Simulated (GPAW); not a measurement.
# HfS2 (2H monolayer): G0W0 on several meshes in GPAW

Aim: the GW shift of HfS2 (2H monolayer) against the k mesh.

Calculated with GPAW 26.7.0; PBE and many-body steps on it, plane waves.

### 1. Set-up

The cell holds 3 atoms: 1 Hf and 2 S. Cell: a = 3.542 Å, b = 3.542 Å, c = 14.600 Å, α = 90.0°, β = 90.0°, γ = 120.0°. Vacuum lies along c.

As a file:

```xyz
3
Lattice="3.5420 0.0000 0.0000 -1.7710 3.0675 0.0000 0.0000 0.0000 14.6000" Properties=species:S:1:pos:R:3
Hf    0.0000    2.0450    7.3000
S     1.7710    1.0225    8.8682
S     1.7710    1.0225    5.7318
```

The structure was relaxed with PBE. The runs that relaxed it are not among those shown. Spin-orbit coupling is left out unless a step names it.

### 2. Empty states on the mesh, 12×12×1 mesh, 267 bands

This step: GPAW 26.7.0; DFT, PBE, plane waves, PAW.

The sums over transitions need many empty states on a uniform mesh; this step solves for them.

run.py reads:

```python
import json
import numpy as np
from gpaw.mpi import world
from gpaw import GPAW

calc = GPAW('gs.gpw').fixed_density(kpts={'size': (12, 12, 1), 'gamma': True},
    parallel={'domain': 1, 'band': 1},
    txt='nscf.txt')
calc.diagonalize_full_hamiltonian(nbands=267)
calc.write('full.gpw', mode='all')
res = {}
kpts = calc.get_ibz_k_points()
res['kpts'] = kpts
res['eigenvalues'] = [calc.get_eigenvalues(kpt=k) for k in range(len(kpts))]
res['n_electrons'] = calc.get_number_of_electrons()

if world.rank == 0:
    with open('result.json', 'w') as f:
        json.dump(res, f, default=lambda x: x.tolist())
```

Command:

```bash
$ mpirun -n 8 gpaw python run.py
```

Numbers of over 12 decimals in the logs are rounded to 6 here.

Log:

```text
Diagonalizing LCAO Hamiltonian
Converting LCAO to pw mode
convergence criteria:
- Maximum integral of absolute [eigenst]ate change: 4e-08 eV^2 / valence electron
maximum number of iterations: 100

SCF iterations
|iter     |     time |      energy | eigst |  dens |
|iter:   1|  |             | +0.54 |       |
|iter:   2|  |             | -0.68 |       |
|iter:   3|  |             | -1.77 |       |
[...]
|iter:  10|  |             | -6.69 |       |
|iter:  11|  |             | -7.21 |       |
|iter:  12|  |             | -7.58c|       |
SCF steps: 12
  __  _  _
 | _ |_)|_||  |
 |__||  | ||/\| - 26.7.0

Input parameters:
  mode=PW(ecut=450.000000),
  convergence={'density': 1e-06, 'bands': -3},
  gpts=array([18, 18, 72]),
  kpts=MonkhorstPack(size=(12, 12, 1), gamma=True),
  maxiter=100,
  nbands=19,
  occupations=Occupations(name='fermi-dirac', width=0.001, fixmagmom=False),
  parallel={'domain': 1, 'band': 1},
  xc=XC(name='PBE')
Matrix size: 3405x3405
# Writing to full.gpw (mode='all')
  [... matrices ...]

timing:  # [seconds]
  Total: 177.236  # ━━━━━━━━━━━━━━━━━━━━━━━━━━━━━━━━━━━━━━━━━━━━━━━━━━━━━━━━━
```

Wall time 3.1 min (8 MPI ranks of Arm Neoverse V1, shared host); peak memory 8.9 GiB; 25 min of CPU time.

This step gave:

- gap: 1.102 eV
- k of the valence top: 0.1667, -0.0833, 0
- k of the conduction bottom: 0.4167, 0, 0
- least direct gap: 1.361 eV
- k points computed: 19
- lowest point of the top converged band, above the valence top: 76.4577 eV

On this mesh the gap is 1.102 eV.

### 3. 12×12×1

G0W0 replaces the xc potential by the self-energy, built once from these orbitals. Only a window of levels is corrected, while the sums run over the empty bands that the input names.

This step: G0W0 on PBE, plane waves, PAW.

run.py reads:

```python
import json
import numpy as np
from gpaw.mpi import world
from gpaw.response.g0w0 import G0W0

gw = G0W0('full.gpw',
    filename='gw',
    kpts=[0, 2, 12],
    bands=(10, 14),
    ecut=48,
    nbands=119,
    truncation='2D',
    integrate_gamma='sphere',
    q0_correction=True,
    frequencies={'type': 'nonlinear', 'domega0': 0.15, 'omega2': 15.0},
    eta=0.1,
    nblocksmax=True)
gw.calculate()
res = {mode: {k: v for k, v in r.items() if k != 'sigma_eskwn'}
       for mode, r in gw.all_results.items()}

if world.rank == 0:
    with open('result.json', 'w') as f:
        json.dump(res, f, default=lambda x: x.tolist())
```

Command:

```bash
$ mpirun -n 8 gpaw python run.py
```

Log:

```text
Using integrator: PointIntegrator
NonLinearFrequencyDescriptor(from 0.000 to 108.481 eV, 182 points)
Nonperiodic BCs:  [False False  True]
Using integrator: PointIntegrator
NonLinearFrequencyDescriptor(from 0.000 to 108.481 eV, 182 points)
Nonperiodic BCs:  [False False  True]
Applying analytical 2D correction to W:
    Evaluating Gamma point contribution to W on a 13x13x1 grid
  ___  _ _ _
 |   || | | |
 | | || | | |
 |__ ||_____|
 |___|

BZ k-points: Symmetries present (total): 12

  [... matrices ...]
144 k-points: 12 x 12 x 1 Monkhorst-Pack grid + [1/24,1/24,0.000000]
19 k-points in the irreducible part of the Brillouin zone
       k-points in crystal coordinates                weights
   0:    -0.00000000   -0.00000000    0.00000000          1/144
   1:     0.08333333   -0.00000000    0.00000000          6/144
   2:     0.16666667   -0.08333333    0.00000000          6/144
   3:     0.16666667   -0.00000000    0.00000000          6/144
   4:     0.25000000   -0.08333333    0.00000000         12/144
   5:     0.25000000   -0.00000000    0.00000000          6/144
   6:     0.33333333   -0.16666667    0.00000000          6/144
   7:     0.33333333   -0.08333333    0.00000000         12/144
   8:     0.33333333   -0.00000000    0.00000000          6/144
   9:     0.33333333    0.33333333    0.00000000          2/144
          ...
  18:     0.50000000    0.50000000    0.00000000          3/144

Distributing spins, k-points and bands (1 x 3 x 4) over 1 process
Number of blocks: 8

Quasi particle states:
k-points (IBZ indices): [0, 2, 12]
Band range: (10, 14)
  [... matrices ...]
Computational parameters:
Plane wave cut-off: 48 eV
Number of bands: 119
Coulomb cutoff: 2D
Broadening: 0.1 eV

fxc modes: GW
Kernel: RPA
Using full-frequency real axis integration
Summing all q:

Calculating screened Coulomb potential
2D Coulomb truncation
NonLinearFrequencyDescriptor(from 0.000 to 108.481 eV, 182 points)
Removing empty qpoint cache files...

Calculating chi0 body with:
    Ground state adapter containing:
    Number of spins: 1
    Number of kpoints: 144
    Number of irreducible kpoints: 19
    Number of completely occupied states: 12
    Number of partially occupied states: 12
    Occupied states memory: 4.271484375 M / cpu

    Linear response parametrization:
    q_c: [-2.0816681711721685e-17, -2.0816681711721685e-17, 0.0]
    Number of frequency points: 182
    Planewave cutoff: 48.0
    Number of bands: 119
    Number of planewaves: 101
    Broadening (eta): 0.1
    comm.size: 8
    kncomm.size: 1
    blockcomm.size: 8

    Memory estimate of potentially large arrays:
        chi0_wGG: 3.541149 M / cpu
Integrating chi0 body.

Symmetries of q_c:
    Direct symmetries (Uq -> q): 12
    Indirect symmetries (TUq -> q): 12
In total 24 allowed symmetries.

  [... matrices ...]
19 groups of equivalent kpoints. 86.805556% reduction.

Integral kind: spectral function
Integrating chi0 head and wings.

Symmetries of q_c:
    Direct symmetries (Uq -> q): 12
    Indirect symmetries (TUq -> q): 12
In total 24 allowed symmetries.

  [... matrices ...]
19 groups of equivalent kpoints. 86.805556% reduction.

Integral kind: spectral function wings

Calculating chi0 body with:
    Ground state adapter containing:
    Number of spins: 1
    Number of kpoints: 144
    Number of irreducible kpoints: 19
    Number of completely occupied states: 12
    Number of partially occupied states: 12
[... the further q-points ...]

Results:
f:      Occupation numbers
eps:     KS-eigenvalues [eV]
vxc:     KS vxc [eV]
exx:     Exact exchange [eV]
sigma:   Self-energies [eV]
dsigma:  Self-energy derivatives
Z:       Renormalization factors
qp:      QP-energies [eV]

k-point 0 (0): (-0.000, -0.000, 0.000)                GW
band       f     eps     vxc     exx   sigma  dsigma       Z      qp
                                                                   GW
  10   1.000  -2.348 -16.083 -18.403   1.890  -0.358   0.736  -2.664
  11   1.000  -2.216 -14.121 -17.088   2.163  -0.378   0.726  -2.800
  12   0.000   0.850 -15.051  -9.907  -3.683  -0.379   0.725   1.910
  13   0.000   2.358 -16.548 -11.702  -3.140  -0.320   0.758   3.651

k-point 1 (2): (0.167, -0.083, 0.000)                GW
band       f     eps     vxc     exx   sigma  dsigma       Z      qp
                                                                   GW
  10   1.000  -2.745 -15.727 -18.263   2.037  -0.371   0.729  -3.109
  11   1.000  -1.943 -14.932 -17.690   2.075  -0.356   0.738  -2.446
[...]
k-point 2 (12): (0.417, -0.000, 0.000)                GW
band       f     eps     vxc     exx   sigma  dsigma       Z      qp
                                                                   GW
[...]
11   1.000  -2.202 -15.129 -18.042   2.235  -0.382   0.723  -2.693
  12   0.000  -0.841 -13.573  -9.384  -3.022  -0.313   0.761   0.048
  13   0.000   2.777 -18.032 -11.904  -4.286  -0.407   0.711   4.087
```

Elapsed: 4.8 min, on 8 MPI ranks; peak memory 3.9 GiB; 39 min of CPU time.

Numbers from this step:

```yaml
g0w0_gap_on_the_points_computed: 2.495 eV
least_direct_g0w0_gap_on_the_computed_points: 2.741 eV
z_at_the_valence_top: 0.7377
z_at_the_conduction_bottom: 0.7613
starting_gap_on_the_mesh: 1.102 eV
k_of_the_valence_top: 0.1667, -0.0833, 0
k_of_the_conduction_bottom: 0.4167, 0, 0
```

The gap on the mesh goes from 1.10 eV to 2.49 eV, a correction of +1.39 eV.

### 4. Empty states on the mesh, 6×6×1 mesh, 129 bands

This step: DFT, PBE, plane waves, PAW.

run.py reads:

```python
import json
import numpy as np
from gpaw.mpi import world
from gpaw import GPAW

calc = GPAW('gs.gpw').fixed_density(kpts={'size': (6, 6, 1), 'gamma': True},
    nbands=150,
    convergence={'bands': 129},
    txt='nscf.txt')
calc.write('full.gpw', mode='all')
res = {}
kpts = calc.get_ibz_k_points()
res['kpts'] = kpts
res['eigenvalues'] = [calc.get_eigenvalues(kpt=k) for k in range(len(kpts))]
res['n_electrons'] = calc.get_number_of_electrons()

if world.rank == 0:
    with open('result.json', 'w') as f:
        json.dump(res, f, default=lambda x: x.tolist())
```

Command:

```bash
$ mpirun -n 8 gpaw python run.py
```

Log:

```text
Diagonalizing LCAO Hamiltonian
Converting LCAO to pw mode
convergence criteria:
- Maximum integral of absolute [eigenst]ate change: 4e-08 eV^2 / valence electron
maximum number of iterations: 100

SCF iterations
|iter     |     time |      energy | eigst |  dens |
|iter:   1|  |             | +4.10 |       |
|iter:   2|  |             | +2.85 |       |
|iter:   3|  |             | +1.73 |       |
[...]
|iter:  14|  |             | -6.61 |       |
|iter:  15|  |             | -7.18 |       |
|iter:  16|  |             | -7.69c|       |
SCF steps: 16
  __  _  _
 | _ |_)|_||  |
 |__||  | ||/\| - 26.7.0

Input parameters:
  mode=PW(ecut=450.000000),
  convergence={'bands': 129},
  gpts=array([18, 18, 72]),
  kpts=MonkhorstPack(size=(6, 6, 1), gamma=True),
  maxiter=100,
  nbands=150,
  occupations=Occupations(name='fermi-dirac', width=0.001, fixmagmom=False),
  parallel={},
  xc=XC(name='PBE')
# Writing to full.gpw (mode='all')
  [... matrices ...]

timing:  # [seconds]
  Total: 0.098  # ━━━━━━━━━━━━━━━━━━━━━━━━━━━━━━━━━━━━━━━━━━━━━━━━━━━━━━━━━━━
```

Wall time 22 s (8 MPI ranks); peak memory 1.4 GiB.

This step gave:

- gap: 1.149 eV
- k of the valence top: 0.3333, -0.1667, 0
- k of the conduction bottom: 0.5, 0.5, 0
- least direct gap: 1.403 eV
- k points computed: 7
- lowest point of the top converged band, above the valence top: 46.32 eV

On this mesh the gap is 1.149 eV.

### 5. 6×6×1

This step: G0W0 on PBE, plane waves, PAW.

run.py reads:

```python
import json
import numpy as np
from gpaw.mpi import world
from gpaw.response.g0w0 import G0W0

gw = G0W0('full.gpw',
    filename='gw',
    kpts=[0, 2, 6],
    bands=(10, 14),
    ecut=48,
    nbands=119,
    truncation='2D',
    integrate_gamma='sphere',
    q0_correction=True,
    frequencies={'type': 'nonlinear', 'domega0': 0.15, 'omega2': 15.0},
    eta=0.1,
    nblocksmax=True)
gw.calculate()
res = {mode: {k: v for k, v in r.items() if k != 'sigma_eskwn'}
       for mode, r in gw.all_results.items()}

if world.rank == 0:
    with open('result.json', 'w') as f:
        json.dump(res, f, default=lambda x: x.tolist())
```

Command:

```bash
$ mpirun -n 8 gpaw python run.py
```

Log:

```text
Using integrator: PointIntegrator
NonLinearFrequencyDescriptor(from 0.000 to 108.481 eV, 182 points)
Nonperiodic BCs:  [False False  True]
Using integrator: PointIntegrator
NonLinearFrequencyDescriptor(from 0.000 to 108.481 eV, 182 points)
Nonperiodic BCs:  [False False  True]
Applying analytical 2D correction to W:
    Evaluating Gamma point contribution to W on a 25x25x1 grid
  ___  _ _ _
 |   || | | |
 | | || | | |
 |__ ||_____|
 |___|

BZ k-points: Symmetries present (total): 12

  [... matrices ...]
36 k-points: 6 x 6 x 1 Monkhorst-Pack grid + [1/12,1/12,0.000000]
7 k-points in the irreducible part of the Brillouin zone
       k-points in crystal coordinates                weights
   0:     0.00000000    0.00000000    0.00000000          1/36
   1:     0.16666667    0.00000000    0.00000000          6/36
   2:     0.33333333   -0.16666667    0.00000000          6/36
   3:     0.33333333    0.00000000    0.00000000          6/36
   4:     0.33333333    0.33333333    0.00000000          2/36
   5:     0.50000000    0.33333333    0.00000000         12/36
   6:     0.50000000    0.50000000    0.00000000          3/36

Distributing spins, k-points and bands (1 x 3 x 4) over 1 process
Number of blocks: 8

Quasi particle states:
k-points (IBZ indices): [0, 2, 6]
Band range: (10, 14)
  [... matrices ...]
Computational parameters:
Plane wave cut-off: 48 eV
Number of bands: 119
Coulomb cutoff: 2D
Broadening: 0.1 eV

fxc modes: GW
Kernel: RPA
Using full-frequency real axis integration
Summing all q:

Calculating screened Coulomb potential
2D Coulomb truncation
NonLinearFrequencyDescriptor(from 0.000 to 108.481 eV, 182 points)
Removing empty qpoint cache files...

Calculating chi0 body with:
    Ground state adapter containing:
    Number of spins: 1
    Number of kpoints: 36
[...]
comm.size: 8
    kncomm.size: 1
    blockcomm.size: 8

    Memory estimate of potentially large arrays:
        chi0_wGG: 3.541149 M / cpu
Integrating chi0 body.

Symmetries of q_c:
    Direct symmetries (Uq -> q): 12
    Indirect symmetries (TUq -> q): 12
In total 24 allowed symmetries.

  [... matrices ...]
7 groups of equivalent kpoints. 80.555556% reduction.

Integral kind: spectral function
Integrating chi0 head and wings.

Symmetries of q_c:
    Direct symmetries (Uq -> q): 12
    Indirect symmetries (TUq -> q): 12
In total 24 allowed symmetries.

  [... matrices ...]
7 groups of equivalent kpoints. 80.555556% reduction.

Integral kind: spectral function wings

Calculating chi0 body with:
    Ground state adapter containing:
    Number of spins: 1
    Number of kpoints: 36
    Number of irreducible kpoints: 7
    Number of completely occupied states: 12
    Number of partially occupied states: 12
[... the further q-points ...]

Results:
f:      Occupation numbers
eps:     KS-eigenvalues [eV]
vxc:     KS vxc [eV]
exx:     Exact exchange [eV]
sigma:   Self-energies [eV]
dsigma:  Self-energy derivatives
Z:       Renormalization factors
qp:      QP-energies [eV]

k-point 0 (0): (0.000, 0.000, 0.000)                GW
band       f     eps     vxc     exx   sigma  dsigma       Z      qp
                                                                   GW
  10   1.000  -2.348 -16.083 -18.404   1.844  -0.350   0.741  -2.701
  11   1.000  -2.216 -14.121 -17.085   2.104  -0.372   0.729  -2.843
  12   0.000   0.850 -15.051  -9.903  -3.635  -0.353   0.739   1.968
[...]
k-point 1 (2): (0.333, -0.167, 0.000)                GW
band       f     eps     vxc     exx   sigma  dsigma       Z      qp
                                                                   GW
[...]
k-point 2 (6): (0.500, 0.500, 0.000)                GW
band       f     eps     vxc     exx   sigma  dsigma       Z      qp
                                                                   GW
[...]
12   0.000  -0.813 -13.496  -9.418  -2.900  -0.324   0.755   0.077
  13   0.000   2.906 -18.412 -12.154  -4.349  -0.411   0.709   4.259
```

Wall time 33 s (8 MPI ranks); peak memory 2.5 GiB.

This step gave:

```yaml
g0w0_gap_on_the_points_computed: 2.565 eV
least_direct_g0w0_gap_on_the_computed_points: 2.820 eV
z_at_the_valence_top: 0.7382
z_at_the_conduction_bottom: 0.7553
starting_gap_on_the_mesh: 1.149 eV
k_of_the_valence_top: 0.3333, -0.1667, 0
k_of_the_conduction_bottom: 0.5, 0.5, 0
```

Against G0W0 in GPAW (12×12×1 mesh, 119 bands, screening to 48 eV, full frequency, Hilbert transform), the gap moves by +0.071 eV.

### 6. Side by side

Times are wall times on 8 MPI ranks of Arm Neoverse V1, shared host, good to a factor of about two.

| run | mesh | bands | screening cutoff (eV) | DFT gap (eV) | gap on the mesh (eV) | direct (eV) | time |
| --- | --- | --- | --- | --- | --- | --- | --- |
| 12×12×1 | 12×12×1 | 119 | 48 | 1.102 | 2.495 | 2.741 | 4.8 min |
| 6×6×1 | 6×6×1 | 119 | 48 | 1.149 | 2.565 | 2.820 | 33 s |

### 7. What came out

- 12×12×1: 2.495 eV
- 6×6×1: 2.565 eV
- known limits: not at the basis limit; no spin-orbit coupling

In words: 6×6×1: +0.071 eV against 12×12×1, +0.047 eV of it in the start. Bands and cutoff are finite, so the gap is not at the basis limit. The miss can reach some tenths of an eV and take either sign; the mesh is an error of its own. These stock PAW sets were not made for GW; the filled d or f shell of Hf lies in the frozen core, which bears on start and correction. In the G0W0 runs levels were corrected at 3 k points alone, so a gap called «on the mesh» is the least over those, and an edge elsewhere would be missed. The many-body steps are scalar-relativistic: spin-orbit coupling is not in them.

[Paths, hosts, dates, memory and timing lines, banners, echoed tables and standing remarks are left out of the program output.]

[Logs are printed without paths, hosts, clocks, repeated set-up lines and the standing remarks that a program may print on its own settings, such as how far it seeks lower states.]

[Runs of the session that timed out or met a known fault of the program may be left out.]

[Hosts, paths, dates, database ids (printed as entryN), source tags and the programs' standing remarks are cut or masked in the printed files.]
